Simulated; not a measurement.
# Simulated STM of Ag(100)-(3x1) missing row

Aim: Tersoff-Hamann images and vacuum spectra of Ag(100)-(3x1) missing row.

Program: an electronic-structure code. Level of theory: plane-wave DFT, PBEsol, built-in PAW, in the first sound run; inputs show where later runs differ. Results are calculated unless marked as measured.

This is a report of a sequence of runs, with most program output left out.

**1. Starting point**

The cell holds 11 atoms: 11 Ag. Its edges and angles: a = 8.676 Å, b = 2.892 Å, c = 23.135 Å, α = 90.0°, β = 90.0°, γ = 90.0°. Vacuum lies along c.

**2. Relaxation**

The structure is relaxed first, because levels and dipoles at a surface follow the positions of the outer atoms.

Input file input.yaml:

```yaml
crystal:
  lattice:
    - [8.6762002052, 0.0, 0.0]
    - [0.0, 2.8920667351, 0.0]
    - [0.0, 0.0, 23.135]
  atoms:
    - { symbol: Ag, position: [0.16666667, 0.5, 0.3674086881] }
    - { symbol: Ag, position: [0.5, 0.5, 0.3674086881] }
    - { symbol: Ag, position: [0.83333333, 0.5, 0.3674086881] }
    - { symbol: Ag, position: [0.0, 0.0, 0.455802896] }
    - { symbol: Ag, position: [0.33333333, 0.0, 0.455802896] }
    - { symbol: Ag, position: [0.66666667, 0.0, 0.455802896] }
    - { symbol: Ag, position: [0.16666667, 0.5, 0.544197104] }
    - { symbol: Ag, position: [0.5, 0.5, 0.544197104] }
    - { symbol: Ag, position: [0.83333333, 0.5, 0.544197104] }
    - { symbol: Ag, position: [0.0, 0.0, 0.6325913119] }
    - { symbol: Ag, position: [0.33333333, 0.0, 0.6325913119] }
kpoints:
  mp_grid: { grid: [4, 10, 1] }
hamiltonian:
  xc: pbesol
scf:
  occupations: { method: fermi_dirac, width: 0.1 }
  convergence: { dr2_threshold: 1.0e-08 }
efield:
  axis: 3
  dipole_correction: true
  ramp_position: 0.97
  ramp_width: 0.06
relax:
  f_tol: 0.015
  max_steps: 90
  constraints: [{ sites: [0, 1, 2, 3, 4, 5] }]
output:
  write_potential: true
  write_density: true
  volumetric_format: npy
```

Launch:

```sh
> dft run input.yaml --threads 4 --pin off --max-ram 6144MiB --backend cpu --events-out ev --progress --plain --runs-dir out
```

Run time: 87 s. Hardware: 4 threads of Intel Xeon Platinum 8559C (Emerald Rapids), shared host; peak memory 2 GiB; 5.5 min of CPU time.

The steps of the relaxation:

```
step  energy less that of the first step (eV)  largest force component (eV/Å)
   1                                   0.0000                          0.4696
   2                                  -0.1004                          0.1420
   3                                  -0.1039                          0.0226
   4                                  -0.1040                          0.0011
```

Forces are held to the 4 operations that the run works with; a distortion that breaks them can't arise in this run.

The atoms that moved most (Å):

```
atom      dx     dy      dz  length
Ag10   0.028  0.000  -0.217   0.219
Ag11  -0.028  0.000  -0.217   0.219
 Ag7   0.000  0.000  -0.092   0.092
 Ag8   0.051  0.000  -0.023   0.056
 Ag9  -0.051  0.000  -0.023   0.056
```

Numbers from this step:

```yaml
energy_at_zero_smearing: -82740.8772 eV
work_function_upper_face: 4.210 eV
work_function_lower_face: 4.351 eV
dipole_along_the_normal: 0.01961 e·Å
step_between_the_vacuum_levels: -0.1414 eV
```

The relaxation took 4 steps and lowered the energy by 0.10 eV; the largest force on the free atoms ends at 0.0011 eV/Å.

The work function of the upper face is 4.21 eV.

**3. Images and spectra**

This step: plane-wave DFT, PBEsol, built-in PAW; Tersoff-Hamann images.

In the Tersoff-Hamann model the current follows the density of the states between the Fermi level and the bias, at the tip's place. That density is a faint tail, so the mesh is dense, empty bands are added and converged tightly, and narrow windows give the spectrum.

Input file input.yaml:

```yaml
crystal:
  lattice:
    - [8.6762002052, 0.0, 0.0]
    - [0.0, 2.8920667351, 0.0]
    - [0.0, 0.0, 23.135]
  atoms:
    - { symbol: Ag, position: [0.1666666667, 0.5, 0.3674086881] }
    - { symbol: Ag, position: [0.5000000017, 0.5, 0.3674086881] }
    - { symbol: Ag, position: [0.8333333317, 0.5, 0.3674086881] }
    - { symbol: Ag, position: [1.7e-09, 0.0, 0.455802896] }
    - { symbol: Ag, position: [0.3333333317, 0.0, 0.455802896] }
    - { symbol: Ag, position: [0.6666666667, 0.0, 0.455802896] }
    - { symbol: Ag, position: [0.1666666667, 0.5, 0.5401988691] }
    - { symbol: Ag, position: [0.505866516, 0.5, 0.5431971238] }
    - { symbol: Ag, position: [0.8274668173, 0.5, 0.5431971238] }
    - { symbol: Ag, position: [0.0032475755, 0.0, 0.6232183693] }
    - { symbol: Ag, position: [0.3300857579, 0.0, 0.6232183693] }
kpoints:
  mp_grid: { grid: [8, 20, 1] }
hamiltonian:
  xc: pbesol
scf:
  occupations: { method: fermi_dirac, width: 0.05 }
  convergence: { dr2_threshold: 1.0e-09 }
  n_extra_bands: 23
efield:
  axis: 3
  dipole_correction: true
  ramp_position: 0.97
  ramp_width: 0.06
output:
  band_densities:
    - { e_range: [-0.3, 0] }
    - { e_range: [-1.0, 0] }
    - { e_range: [-2.0, 0] }
    - { e_range: [0, 0.3] }
    - { e_range: [0, 1.0] }
    - { e_range: [0, 2.0] }
    - { e_range: [-2.0, -1.8] }
    - { e_range: [-1.8, -1.6] }
    - { e_range: [-1.6, -1.4] }
    - { e_range: [-1.4, -1.2] }
    - { e_range: [-1.2, -1.0] }
    - { e_range: [-1.0, -0.8] }
    - { e_range: [-0.8, -0.6] }
    - { e_range: [-0.6, -0.4] }
    - { e_range: [-0.4, -0.2] }
    - { e_range: [-0.2, 0.0] }
    - { e_range: [0.0, 0.2] }
    - { e_range: [0.2, 0.4] }
    - { e_range: [0.4, 0.6] }
    - { e_range: [0.6, 0.8] }
    - { e_range: [0.8, 1.0] }
    - { e_range: [1.0, 1.2] }
    - { e_range: [1.2, 1.4] }
    - { e_range: [1.4, 1.6] }
    - { e_range: [1.6, 1.8] }
    - { e_range: [1.8, 2.0] }
  band_residual_tolerance: 0.0001
  dos: { projected: true, e_range: [-5, 4] }
  write_potential: true
  write_density: true
  volumetric_format: npy
```

Wall time 1.8 min (4 threads); peak memory 4.4 GiB; 7.1 min of CPU time.

This step gave:

| Quantity | Value |
| --- | --- |
| energy at zero smearing | -82740.8914 eV |
| work function, upper face | 4.220 eV |
| work function, lower face | 4.352 eV |
| dipole along the normal | 0.01835 e·Å |
| decay constant at -0.3 V | 1.135 Å⁻¹ |
| decay constant at -1 V | 1.180 Å⁻¹ |
| decay constant at -2 V | 1.203 Å⁻¹ |
| decay constant at +0.3 V | 1.071 Å⁻¹ |
| decay constant at +1 V | 0.9961 Å⁻¹ |
| decay constant at +2 V | 0.9203 Å⁻¹ |
| step between the vacuum levels | -0.1324 eV |

Tip height over the top atom over a1 and a2. Constant current at the density 9.116e-06 e/Å^3, sample bias +0.3 V.

Ten even steps from '0' (3.30 Å) to '9' (4.18 Å):
```
999999999999987653100013567899
999999999999987653100013567899
999999999999987653100013567899
999999999999887643100013467889
999999999999887643100013467889
999999999999887643100013467889
999999999999887643100013467889
999999999999887643100013467889
999999999999887643100013467889
999999999999887643100013467889
999999999999887643100013467889
999999999999887643100013467889
999999999999887643100013467889
999999999999887643100013467889
999999999999887643100013467889
999999999999887643100013467889
999999999999987653100013567899
999999999999987653100013567899
999999999999987653100013567899
999999999999987653100013567899
```
Columns: a1 from 0 to 0.967; rows upwards: a2 from 0 to 0.95.

Tip height over the top atom over a1 and a2. Constant current at the density 2.023e-04 e/Å^3, sample bias +2 V.

Ten even steps from '0' (3.32 Å) to '9' (4.19 Å):
```
999999999999887643100013467889
999999999999887643100013467889
999999999999887643100013467889
999999999999887643100013467889
999999999999887643100013467889
999999999999887643100013467889
999999999999887643100013467889
999999999999887643100013467889
999999999999887643100013467889
999999999999887643100013467889
999999999999887643100013467889
999999999999887643100013467889
999999999999887643100013467889
999999999999887643100013467889
999999999999887643100013467889
999999999999887643100013467889
999999999999887643100013467889
999999999999887643100013467889
999999999999887643100013467889
999999999999887643100013467889
```
Columns: a1 from 0 to 0.967; rows upwards: a2 from 0 to 0.95.

Tip height over the top atom over a1 and a2. Constant current at the density 1.505e-05 e/Å^3, sample bias -1 V.

Ten even steps from '_' (3.35 Å) to '@' (4.19 Å):
```
@@@@@@@@@@@@@@@@@@@@@@@@%%##**++==--..______..--==++**##%%@@
@@@@@@@@@@@@@@@@@@@@@@@@%%##**++==--..______..--==++**##%%@@
@@@@@@@@@@@@@@@@@@@@@@@@%%##**++==--..______..--==++**##%%@@
@@@@@@@@@@@@@@@@@@@@@@@@%%##**++==--..______..--==++**##%%@@
@@@@@@@@@@@@@@@@@@@@@@@@%%##**++==--..______..--==++**##%%@@
@@@@@@@@@@@@@@@@@@@@@@@@%%##**++==--..______..--==++**##%%@@
@@@@@@@@@@@@@@@@@@@@@@@@%%##**++==::..______..::==++**##%%@@
@@@@@@@@@@@@@@@@@@@@@@@@%%##**++==::..______..::==++**##%%@@
@@@@@@@@@@@@@@@@@@@@@@@@%%##**++==::..______..::==++**##%%@@
@@@@@@@@@@@@@@@@@@@@@@%%%%##**++==::..______..::==++**##%%%%
@@@@@@@@@@@@@@@@@@@@@@@@%%##**++==::..______..::==++**##%%@@
@@@@@@@@@@@@@@@@@@@@@@@@%%##**++==::..______..::==++**##%%@@
@@@@@@@@@@@@@@@@@@@@@@@@%%##**++==::..______..::==++**##%%@@
@@@@@@@@@@@@@@@@@@@@@@@@%%##**++==--..______..--==++**##%%@@
@@@@@@@@@@@@@@@@@@@@@@@@%%##**++==--..______..--==++**##%%@@
@@@@@@@@@@@@@@@@@@@@@@@@%%##**++==--..______..--==++**##%%@@
@@@@@@@@@@@@@@@@@@@@@@@@%%##**++==--..______..--==++**##%%@@
@@@@@@@@@@@@@@@@@@@@@@@@%%##**++==--..______..--==++**##%%@@
@@@@@@@@@@@@@@@@@@@@@@@@%%##**++==--..______..--==++**##%%@@
@@@@@@@@@@@@@@@@@@@@@@@@%%##**++==--..______..--==++**##%%@@
```
Columns: a1 from 0 to 0.967; rows upwards: a2 from 0 to 0.95.

Tip height over the top atom over a1 and a2. Constant current at the density 2.381e-05 e/Å^3, sample bias -2 V.

Ten even steps from '0' (3.34 Å) to '9' (4.20 Å):
```
999999999999876543100013456789
999999999999876543100013456789
999999999999876543100013456789
999999999998876543100013456788
999999999998876542100012456788
999999999998876542100012456788
999999999998876542100012456788
999999999998876542100012456788
999999999998876542100012456788
999999999998876542100012456788
999999999998876542100012456788
999999999998876542100012456788
999999999998876542100012456788
999999999998876542100012456788
999999999998876542100012456788
999999999998876543100013456788
999999999999876543100013456789
999999999999876543100013456789
999999999999876543100013456789
999999999999876543100013456789
```
Columns: a1 from 0 to 0.967; rows upwards: a2 from 0 to 0.95.

Density over a1 and a2. Constant height 4 Å over the top atom, sample bias +2 V.

Ten even steps from '0' (0.72 × 1e-4 e/Å³) to '9' (2.88 × 1e-4 e/Å³):
```
999999999998765321000001235678
999999999998765321000001235678
999999999998765321000001235678
999999999998765321000001235678
999999999998765321000001235678
999999999998765321000001235678
999999999998765321000001235678
999999999998765321000001235678
999999999998765321000001235678
999999999998765321000001235678
999999999998765321000001235678
999999999998765321000001235678
999999999998765321000001235678
999999999998765321000001235678
999999999998765321000001235678
999999999998765321000001235678
999999999998765321000001235678
999999999998765321000001235678
999999999998765321000001235678
999999999998765321000001235678
```
Columns: a1 from 0 to 0.967; rows upwards: a2 from 0 to 0.95.

The local density of states 4 A over the top atom by energy, zero at the Fermi level; values in e/(Å³ eV):

```
energy (eV)  mean over the cell  over Ag (atom 10)
      -1.90              5.8e-6             8.6e-6
      -1.70              7.9e-6             1.2e-5
      -1.50              1.2e-5             1.8e-5
      -1.30              1.0e-5             1.4e-5
      -1.10              7.5e-6             1.1e-5
      -0.90              1.2e-5             1.7e-5
      -0.70              1.1e-5             1.6e-5
      -0.50              1.1e-5             1.6e-5
      -0.30              1.7e-5             2.5e-5
      -0.10              2.4e-5             3.6e-5
       0.10              1.4e-5             2.0e-5
       0.30              4.5e-5             6.3e-5
       0.50              8.3e-5             1.2e-4
       0.70              6.8e-5             9.5e-5
       0.90              1.0e-4             1.4e-4
       1.10              8.2e-5             1.2e-4
       1.30              7.1e-5             8.8e-5
       1.50              1.5e-4             2.0e-4
       1.70              2.3e-4             3.3e-4
       1.90              1.6e-4             2.1e-4
```

States from -0.3 to 0 eV. The planar mean of the window's density by height over the top atom:

```
height over the top atom (Å)  planar mean of the window's density (e/Å³)
                        1.50                                     0.00128
                        1.75                                      8.2e-4
                        2.00                                      5.0e-4
                        2.25                                      3.0e-4
                        2.50                                      1.8e-4
                        2.75                                      1.0e-4
                        3.00                                      6.0e-5
                        3.25                                      3.5e-5
                        3.50                                      2.0e-5
                        3.75                                      1.1e-5
                        4.00                                      6.4e-6
                        4.25                                      3.6e-6
                        4.50                                      2.0e-6
                        4.75                                      1.1e-6
                        5.00                                      6.4e-7
                        5.25                                      3.6e-7
                        5.50                                      2.0e-7
                        5.75                                      1.1e-7
                        6.00                                      6.5e-8
                        6.25                                      3.6e-8
                        6.50                                      2.0e-8
                        6.75                                      1.1e-8
                        7.00                                      6.4e-9
```

Projected DOS per atom over height of the atomic layer and energy from the Fermi level. Layers: Ag3 Ag3 Ag3 Ag2 from below.

Ten even steps from '_' (0.09 states/eV) to '@' (4.50 states/eV), each cell a mean:
```
________
________
________
________
________
________
________
________
________
________
________
________
________
________
________
________
--==++==
@@##**@@
@@++##%%
@@==++##
##****##
++**##**
```
Columns: height of the atomic layer (Å) from 8.5 to 14.4; rows upwards: energy from the Fermi level (eV) from -4.97 to 3.92.

Band density in the ca plane at fractional y = 0.500, with atoms of Ag within 0.2 Å of it.

Values in units of 1e-2 Å⁻³, 12 rows by 16 columns, each cell a mean:
```
0.0 0.0 0.0 0.2 0.6 0.5 0.3 0.4 0.3 0.4 0.4 0.4 0.2 0.0 0.0 0.0
0.0 0.0 0.0 0.2 0.6 1.3 0.2 0.3 0.4 1.4 0.4 0.3 0.1 0.0 0.0 0.0
0.0 0.0 0.0 0.2 0.5 0.8 0.2 0.3 0.5 1.2 0.5 0.2 0.0 0.0 0.0 0.0
0.0 0.0 0.0 0.2 0.4 0.3 0.3 0.3 0.4 0.6 0.5 0.1 0.0 0.0 0.0 0.0
0.0 0.0 0.0 0.2 0.4 0.3 0.3 0.3 0.4 0.6 0.5 0.1 0.0 0.0 0.0 0.0
0.0 0.0 0.0 0.2 0.6 1.2 0.2 0.3 0.5 1.6 0.5 0.2 0.1 0.0 0.0 0.0
0.0 0.0 0.0 0.2 0.6 0.9 0.3 0.3 0.3 0.9 0.4 0.3 0.1 0.0 0.0 0.0
0.0 0.0 0.0 0.2 0.5 0.5 0.3 0.4 0.4 0.3 0.4 0.4 0.2 0.0 0.0 0.0
0.0 0.0 0.0 0.1 0.4 0.4 0.3 0.4 0.4 0.4 0.3 0.4 0.2 0.0 0.0 0.0
0.0 0.0 0.0 0.2 0.6 1.3 0.2 0.4 0.8 1.6 0.2 0.4 0.2 0.0 0.0 0.0
0.0 0.0 0.0 0.2 0.5 0.9 0.2 0.4 0.7 1.1 0.2 0.4 0.2 0.0 0.0 0.0
0.0 0.0 0.0 0.1 0.5 0.5 0.3 0.4 0.4 0.3 0.3 0.4 0.2 0.0 0.0 0.0
```
Columns run along c (16.0 Å, from fractional 0.15 to 0.84 of the cell), rows up along a (8.7 Å). Atoms in or near the plane, at fractional coordinates: Ag at (0.37, 0.17), Ag at (0.37, 0.50), Ag at (0.37, 0.83), Ag at (0.54, 0.17), Ag at (0.54, 0.51), Ag at (0.54, 0.83).

Band density in the ca plane at fractional y = 0.500, with atoms of Ag within 0.2 Å of it.

Values in units of 1e-2 Å⁻³, 12 rows by 16 columns, each cell a mean:
```
0.0 0.0 0.1 0.4 1.4 1.3 0.9 1.1 0.9 1.2 1.3 1.5 0.7 0.1 0.0 0.0
0.0 0.0 0.1 0.6 2.0 4.4 0.8 0.9 1.4 4.9 1.3 1.0 0.4 0.1 0.0 0.0
0.0 0.0 0.1 0.6 1.7 3.2 0.8 1.0 1.8 4.0 1.2 0.5 0.1 0.0 0.0 0.0
0.0 0.0 0.1 0.5 1.4 1.3 1.0 1.1 1.3 1.6 1.0 0.3 0.1 0.0 0.0 0.0
0.0 0.0 0.1 0.5 1.4 1.4 0.9 1.1 1.3 1.7 1.1 0.3 0.1 0.0 0.0 0.0
0.0 0.0 0.1 0.6 1.9 4.5 0.8 1.0 1.9 5.3 1.2 0.6 0.2 0.0 0.0 0.0
0.0 0.0 0.1 0.6 1.8 3.1 0.8 1.0 1.1 3.4 1.3 1.1 0.4 0.1 0.0 0.0
0.0 0.0 0.1 0.4 1.3 1.3 0.9 1.1 1.0 1.1 1.3 1.5 0.7 0.1 0.0 0.0
0.0 0.0 0.1 0.4 1.4 1.3 0.9 1.1 1.3 1.1 1.0 1.4 0.7 0.1 0.0 0.0
0.0 0.0 0.1 0.6 2.0 4.6 0.8 1.0 2.7 5.8 0.7 1.0 0.5 0.1 0.0 0.0
0.0 0.0 0.1 0.5 1.8 3.2 0.8 1.0 2.3 4.0 0.8 1.1 0.5 0.1 0.0 0.0
0.0 0.0 0.1 0.4 1.3 1.3 0.9 1.1 1.2 1.0 1.1 1.5 0.7 0.1 0.0 0.0
```
Columns run along c (16.0 Å, from fractional 0.15 to 0.84 of the cell), rows up along a (8.7 Å). Atoms in or near the plane, at fractional coordinates: Ag at (0.37, 0.17), Ag at (0.37, 0.50), Ag at (0.37, 0.83), Ag at (0.54, 0.17), Ag at (0.54, 0.51), Ag at (0.54, 0.83).

Band density in the ca plane at fractional y = 0.500, with atoms of Ag within 0.2 Å of it.

Ten steps, logarithmic in the rise over the least value, from '0' (0.00 Å⁻³) to '9' (0.19 Å⁻³), each cell a mean:
```
00000001134555555445555455555555554211000000
00000001234566654444444456555555543210000000
00000001234667875444444578865555433210000000
00000001235668986444444589965544332100000000
00000001234667875444445689865543321100000000
00000001234556654444455567665433211000000000
00000001134555555444555555655432110000000000
00000001124555555445555555555432110000000000
00000001134555555444555555655432110000000000
00000001234566654444455577665433211000000000
00000001234667975444445689865543321100000000
00000001235668986444444589965554432110000000
00000001234566865444444477765555443210000000
00000001234566654444444455555555543210000000
00000001134555555445555455555555554311000000
00000001134555555445555555445555554321000000
00000001234556554444555555544555544211000000
00000001234666765444555678744455543211000000
00000001235668986444555699854444443211000000
00000001235668986444555699854445443211000000
00000001234666765444555677644455543211000000
00000001234555554444555555444555544311000000
00000001134555555445555555445555554321000000
```
Columns run along c (16.0 Å, from fractional 0.15 to 0.84 of the cell), rows up along a (8.7 Å). Atoms in or near the plane, at fractional coordinates: Ag at (0.37, 0.17), Ag at (0.37, 0.50), Ag at (0.37, 0.83), Ag at (0.54, 0.17), Ag at (0.54, 0.51), Ag at (0.54, 0.83).

By hand: a state at energy E under a flat barrier decays with κ = 0.512 √(barrier in eV) Å⁻¹. For the window at +0.3 V the mean barrier is 4.22 − (+0.15) = 4.07 eV, so κ = 1.03 Å⁻¹ for states at the zone centre; the fit gives 1.07 Å⁻¹. It is larger, as for states with momentum along the surface, which decay faster.

Over the biases and setpoints the corrugation runs from 0.84 to 1.0 Å.

(Part 1 of 2 ends here.)

[Logs are printed without paths, hosts, clocks, repeated set-up lines and the standing remarks that a program may print on its own settings, such as how far it seeks lower states.]

[Hosts, paths, dates, database ids (printed as entryN), source tags and the programs' standing remarks are cut or masked in the printed files.]
